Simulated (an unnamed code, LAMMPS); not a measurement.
# A vacancy of Ge at several sites of amorphous 29Ga2O3-71GeO2 (mol %) (86 atoms), part 2 of 4

Aim: make a vacancy of Ge at several sites of amorphous 29Ga2O3-71GeO2 (mol %) (86 atoms), relax each, and compare their energies.

unnamed code; Kohn-Sham DFT, PBEsol, PAW (set soft_2), plane waves.

The cell: 14 Ga, 17 Ge and 55 O. The quench rate of 100 K/ps is many orders above laboratory rates. The starting topology of bonds comes from the classical model. Only the Γ point is sampled, in a cell whose shortest periodic width is 11 Å.

So far. Step 2 (Single point at the start): The r.m.s. force at the start is 0.86 eV/Å. Step 3 (Relaxation): The relaxation converged after 20 steps, 7.66 eV below its start, with a largest force component of 0.029 eV/Å.

## Step 4: Single point at the relaxed geometry

The electronic structure is read at the final geometry, in a run of its own.

File input.yaml:

```yaml
crystal:
  lattice:
    - [10.55103, 0.0, 0.0]
    - [0.0, 10.55103, 0.0]
    - [0.0, 0.0, 10.55103]
  atoms:
    - { symbol: Ga, position: [0.1785, 0.42057, 0.70637] }
    - { symbol: Ga, position: [0.76762, 0.04153, 0.51054] }
    - { symbol: Ga, position: [0.82004, 0.61723, 0.05989] }
    - { symbol: Ga, position: [0.73095, 0.25754, 0.74507] }
    - { symbol: Ga, position: [0.55207, 0.72964, 0.12217] }
    - { symbol: Ga, position: [0.41728, 0.24195, 0.87826] }
    [... 74 atom lines left out ...]
    - { symbol: O, position: [0.72415, 0.71814, 0.18527] }
    - { symbol: O, position: [0.0615, 0.34967, 0.99675] }
    - { symbol: O, position: [0.16926, 0.92132, 0.77419] }
    - { symbol: O, position: [0.35672, 0.65988, 0.51367] }
    - { symbol: O, position: [0.54603, 0.16892, 0.76344] }
    - { symbol: O, position: [0.05467, 0.10405, 0.94109] }
kpoints:
  mp_grid: { grid: [1, 1, 1] }
hamiltonian:
  xc: pbesol
scf:
  occupations: { method: fixed }
output:
  forces: true
  stress: true
  populations: true
  dos:
    method: { smearing: { sigma: 0.08 } }
    de: 0.1
    projected: { site_lists: { Ga: [Ga], Ge: [Ge], O: [O] } }
  eigenvalues: true
  write_density: true
  write_potential: true
  volumetric_format: npy
  elf: true
```

Run with:

```sh
> dft run input.yaml --threads 4 --pin off --max-ram 8192MiB --backend cpu --events-out ev --progress --plain --runs-dir out
```

Numbers of over 12 decimals in the logs are rounded to 6 here.

What it wrote:

```text
[...]
Crystal: 86 atoms, lattice volume = 1174.585 Å³
Basis set: ecut = 420 eV, 22983 PW (Γ), exchange–correlation on 144×144×144 points (8 copies of the dense FFT grid, shifted against one another)
Bands: 461, of which v1, the nominal top of the filled ones, is band 375 counted from 1 (374 counted from 0)
Symmetry: 1 space group operations
[...]
k-points: 1
[...]
SCF iter   1: F=—  HF=-155559.747843 eV  |F-HF|=—  |Δ(HF+E_count)|=         —  Δρ=1.36e-2  dr2=1.74e0  ethr=1.77e-3  ⟨swp⟩=5.0  Hψ=1539  notcnv=0  defer=84
[...]
SCF iter  11: F=-155559.275501 eV  HF=-155559.275501 eV  |F-HF|=3.87e-8  |Δ(HF+E_count)|=   5.88e-8  Δρ=1.09e-6  dr2=1.68e-8  ethr=1.33e-11  ⟨swp⟩=9.0  Hψ=2827  notcnv=0
SCF 1 converged in 11 iterations: F = -155559.275501 eV  dr2 = 1.68e-8
[...]
SCF converged after 11 iterations
Free energy (F): -155559.275501 eV
[...]
Internal energy: -155559.275501 eV  (E = F + TS)
E sigma→0 (E₀):  -155559.275501 eV
Fermi energy:    4.508782 eV
[...]
--- Forces (eV/Å), atoms counted from 1 ---
  atom   1  Ga    -0.01022197     0.00580024     0.00282518
  atom   2  Ga    -0.01181862    -0.00948248    -0.00551637
  atom   3  Ga     0.00241930     0.00545684     0.00251613
  atom   4  Ga    -0.00411900     0.01771641     0.00881456
  atom   5  Ga     0.00644185    -0.00829544     0.00621867
  atom   6  Ga     0.00789267     0.00825919     0.00109591
  atom   7  Ga     0.00072415     0.01262472    -0.01412709
  atom   8  Ga    -0.00758121    -0.00849297    -0.00269982
  atom   9  Ga     0.02249423     0.03035196    -0.00819928
  atom  10  Ga    -0.00470646    -0.00007083    -0.00960104
  atom  11  Ga    -0.00334478     0.01168158    -0.00823389
  atom  12  Ga    -0.00395026     0.00487371     0.00291591
  atom  13  Ga     0.00672474     0.00621281     0.00328860
  atom  14  Ga     0.00704113     0.00979909     0.00547366
[...]
atom  85  O     -0.00630271     0.00496970     0.00124019
  atom  86  O      0.01511292    -0.00601575     0.00052280
  max |Σ_I F_I| component: 3.66e-5 eV/Å
--- Stress (GPa, compression-positive) ---
       -5.647817      -0.710656       1.265431
       -0.710656      -3.549567       0.147331
        1.265431       0.147331      -7.123463
  P = ⅓ Tr σ = -5.4403 GPa (-54.403 kbar)
--- Band table (eV) ---
[...]
--- Löwdin populations: 86 sites ---
  site symbol       q [e]
     0     Ga     11.9341
     1     Ga     11.9816
     2     Ga     11.9828
[...]
85      O      6.7204
  spilling = 0.004440 (of n_electrons = 750.000000)
```

It took 30 s on 4 threads of Arm Neoverse V2, shared host; peak memory 1.8 GiB.

The run gave:

| Item | Value |
| --- | --- |
| free energy | -155559.2755 eV |
| free energy per atom | -1808.8288 eV/atom |
| SCF cycles | 11 |
| pressure | -5.44 GPa |
| r.m.s. force component | 0.00646 eV/Å |
| longest force | 0.03866 eV/Å |
| Fermi energy | 4.509 eV |
| gap (highest filled to lowest empty level) | 1.677 eV |
| spilling of the projection | 0.00444 |

Löwdin charges by element and coordination (they lack the spilled electrons, 0.039 e an atom on average):

```
element  coordination  atoms  mean charge (e)  spread   least    most
     Ga           all     14             1.03  0.0192   0.995    1.07
     Ga             4      6             1.04   0.016    1.02    1.07
     Ga             5      7             1.02  0.0105    1.00    1.04
     Ga             6      1            0.995       0   0.995   0.995
     Ge           all     17             1.53   0.023    1.48    1.58
     Ge             4     13             1.54  0.0142    1.52    1.58
     Ge             5      4             1.50   0.014    1.48    1.52
      O           all     55           -0.675  0.0298  -0.727  -0.629
      O             2     28             -0.7  0.0163  -0.727  -0.661
      O             3     27           -0.650  0.0157  -0.690  -0.629
```

States in the cell by windows of 1 eV, zero at the Fermi level; the larger projections on atomic orbitals stand beside the total:

```
from (eV)  to (eV)  total   O p  Ge p   O s  Ga d
      -18      -17   43.3   0.4   3.7  31.6   1.8
      -17      -16   39.0   0.3   3.9  29.1   2.2
      -16      -15    2.0   0.0   0.2   1.6   0.0
      -15      -14    0.0   0.0   0.0   0.0   0.0
      -14      -13   73.1   1.3   0.1   0.5  70.9
      -13      -12   66.9   1.1   0.3   2.5  62.2
      -12      -10    0.0   0.0   0.0   0.0   0.0
      -10       -9    2.6   1.4   0.1   0.1   0.0
       -9       -8    9.4   5.1   0.3   0.5   0.1
       -8       -7   15.9   9.0   0.7   1.1   0.2
       -7       -6   14.2   8.8   0.9   0.6   0.1
       -6       -5   23.6  15.7   2.5   0.8   0.2
       -5       -4   36.4  26.6   5.0   0.9   0.3
       -4       -3   41.4  32.1   3.5   1.3   0.3
       -3       -2   49.6  42.3   2.2   1.4   0.3
       -2       -1   69.8  65.0   1.1   0.9   0.4
       -1        0   66.4  63.8   0.5   0.4   0.3
        0        1    0.8   0.7   0.0   0.0   0.0
        1        2    2.0   0.3   0.0   0.5   0.0
        2        3    0.0   0.0   0.0   0.0   0.0
        3        4    8.8   2.5   0.6   1.3   0.0
        4        5   13.7   3.7   1.1   1.8   0.0
```

The curve was stored every 0.100 eV, coarse against its broadening of 0.08 eV, so these counts are rough.

With fixed occupations the program's Fermi level is the highest filled level; weight inside the gap is the broadening of levels at its edges.

Between -25 and -18 eV lie 196 more states.

The levels nearest the highest filled one (over half full), pooled over k-points and spins:

```
level less the highest filled one (eV)  occupation
                                -0.191           2
                                -0.158           2
                                -0.103           2
                                -0.098           2
                               -0.0653           2
                                     0           2
                                  1.68           0
                                  3.42           0
                                  3.60           0
                                  3.63           0
                                  3.71           0
                                  4.04           0
```

ELF in the ab plane at fractional z = 0.278, with atoms of Ga and Ge and O within 0.2 Å of it. It is the smooth field of the valence electrons, not physical close to the nuclei.

Values, 13 rows by 16 columns, each cell a mean:
```
0.25 0.15 0.15 0.24 0.08 0.13 0.11 0.10 0.27 0.74 0.63 0.58 0.14 0.13 0.12 0.23
0.64 0.18 0.17 0.28 0.09 0.23 0.16 0.04 0.12 0.51 0.54 0.23 0.05 0.09 0.47 0.75
0.62 0.23 0.65 0.72 0.36 0.16 0.25 0.32 0.18 0.04 0.08 0.22 0.17 0.14 0.45 0.75
0.23 0.30 0.73 0.76 0.45 0.26 0.66 0.72 0.66 0.11 0.24 0.60 0.35 0.06 0.11 0.29
0.03 0.18 0.24 0.22 0.09 0.25 0.72 0.79 0.70 0.11 0.14 0.38 0.13 0.12 0.23 0.18
0.21 0.44 0.58 0.31 0.03 0.05 0.26 0.35 0.19 0.02 0.01 0.03 0.02 0.08 0.11 0.13
0.10 0.41 0.54 0.22 0.05 0.03 0.08 0.24 0.24 0.06 0.02 0.02 0.01 0.03 0.18 0.19
0.41 0.13 0.20 0.34 0.36 0.13 0.31 0.70 0.63 0.17 0.30 0.49 0.15 0.18 0.73 0.81
0.50 0.18 0.60 0.63 0.74 0.29 0.21 0.59 0.45 0.25 0.69 0.73 0.49 0.20 0.57 0.75
0.12 0.08 0.55 0.78 0.77 0.26 0.04 0.14 0.15 0.28 0.75 0.73 0.40 0.07 0.16 0.31
0.02 0.01 0.09 0.29 0.22 0.04 0.05 0.06 0.03 0.06 0.24 0.23 0.19 0.19 0.19 0.14
0.01 0.03 0.11 0.10 0.03 0.12 0.47 0.47 0.13 0.07 0.12 0.05 0.39 0.60 0.40 0.09
0.05 0.16 0.33 0.32 0.06 0.10 0.48 0.44 0.16 0.54 0.73 0.36 0.22 0.54 0.37 0.06
```
Columns run along a (10.6 Å), rows up along b (10.6 Å). Atoms in or near the plane, at fractional coordinates: Ga at (0.79, 0.87), Ge at (0.12, 0.91), Ge at (0.02, 0.65), Ge at (0.86, 0.24), O at (0.69, 0.31), O at (0.22, 0.31), O at (0.63, 0.96).

Electrostatic potential energy in the ab plane at fractional z = 0.278, with atoms of Ga and Ge and O within 0.2 Å of it. With pseudopotentials it is smooth inside the atoms' cores, unlike the true potential.

Ten even steps from '_' (-34 eV) to '@' (12 eV), each cell a mean:
```
%%**--..::==##%%@@@@@@@@@@%%%%%%%%==____..##%%####%%%%@@@@@@
##==..____..++%%@@@@@@@@@@@@@@@@@@**::..--##++==--==##%%@@%%
++==..____::**%%@@@@@@@@@@@@@@@@@@@@%%##%%**--------++%%**==
..**++----++##%%@@@@@@@@@@@@@@@@@@@@@@@@%%**--------****..__
--##%%##++::==##%%%%%%%%%%@@@@@@@@@@@@@@@@%%++====++####--..
####%%##::____==%%##**######%%@@@@@@@@@@@@@@%%%%%%%%%%@@%%##
----++##==..::**%%####**==..::##@@@@@@@@@@@@@@@@@@@@@@%%##++
____..++%%%%%%@@@@%%%%##::____++@@@@@@@@@@@@@@@@@@@@@@%%**::
____..++%%@@@@@@@@@@@@@@##==++%%@@@@@@@@@@@@@@@@@@@@@@%%++..
..::--##%%@@@@@@@@@@@@@@@@@@@@@@@@@@@@@@@@@@@@@@@@@@@@%%##==
**####%%@@@@@@@@@@@@@@@@@@@@@@@@@@@@@@@@@@@@@@@@@@@@@@@@%%##
@@@@@@@@@@@@@@@@@@@@@@@@@@@@@@@@@@@@@@@@@@@@@@@@@@@@@@@@@@@@
@@@@@@@@@@@@@@@@@@@@@@@@@@@@@@@@@@@@@@@@@@@@@@@@@@@@@@@@@@@@
@@@@@@%%@@@@@@@@@@%%@@@@@@%%%%%%%%%%@@@@@@@@@@@@@@@@@@@@%%%%
%%@@%%%%%%%%%%%%%%%%%%@@@@##++++####%%%%%%%%@@@@@@@@@@++--==
%%@@%%%%%%++....++%%@@@@@@%%**++++**##++..::**%%%%####++==++
@@@@@@%%%%--____::%%@@@@@@%%%%******##::____--**==::--++##%%
@@@@@@@@@@##----##@@@@@@@@@@%%%%##%%%%**::::++++..____::++%%
@@@@@@@@@@@@@@@@@@@@@@@@@@@@@@@@%%@@@@@@%%%%%%++..____..++%%
@@@@@@@@@@@@@@@@@@@@@@@@@@@@@@@@@@@@@@@@@@@@%%##==::::==##%%
@@@@@@@@@@@@@@@@@@@@@@@@@@@@@@@@@@@@@@@@@@@@@@%%%%####%%%%@@
@@@@@@@@@@@@@@@@@@@@@@@@@@%%%%%%@@@@@@@@@@@@@@@@@@%%@@@@@@@@
@@@@@@@@@@@@@@@@@@@@@@@@%%####%%%%%%%%@@@@@@@@@@@@@@@@@@@@@@
@@%%##**##%%%%@@@@@@@@@@%%%%##%%%%##--::++@@@@@@@@@@@@@@@@@@
```
Columns run along a (10.6 Å; values clipped at the 3rd and 97th percentile), rows up along b (10.6 Å). Atoms in or near the plane, at fractional coordinates: Ga at (0.79, 0.87), Ge at (0.12, 0.91), Ge at (0.02, 0.65), Ge at (0.86, 0.24), O at (0.69, 0.31), O at (0.22, 0.31), O at (0.63, 0.96).

Filled and empty levels are parted by 1.68 eV (at Γ alone); a semilocal functional tends to put such gaps too low. In a disordered cell it changes from sample to sample, and tail or defect levels can set it. Mean Löwdin charges: Ga +1.03, Ge +1.53, O -0.68 e (they miss 0.44 % of the electrons, so they add up to more than the cell's charge).

(Continued in part 3 of 4.)

[Logs are printed without paths, hosts, clocks, repeated set-up lines and the standing remarks that a program may print on its own settings, such as how far it seeks lower states.]

[Hosts, paths, dates, database ids (printed as entryN), source tags and the programs' standing remarks are cut or masked in the printed files.]
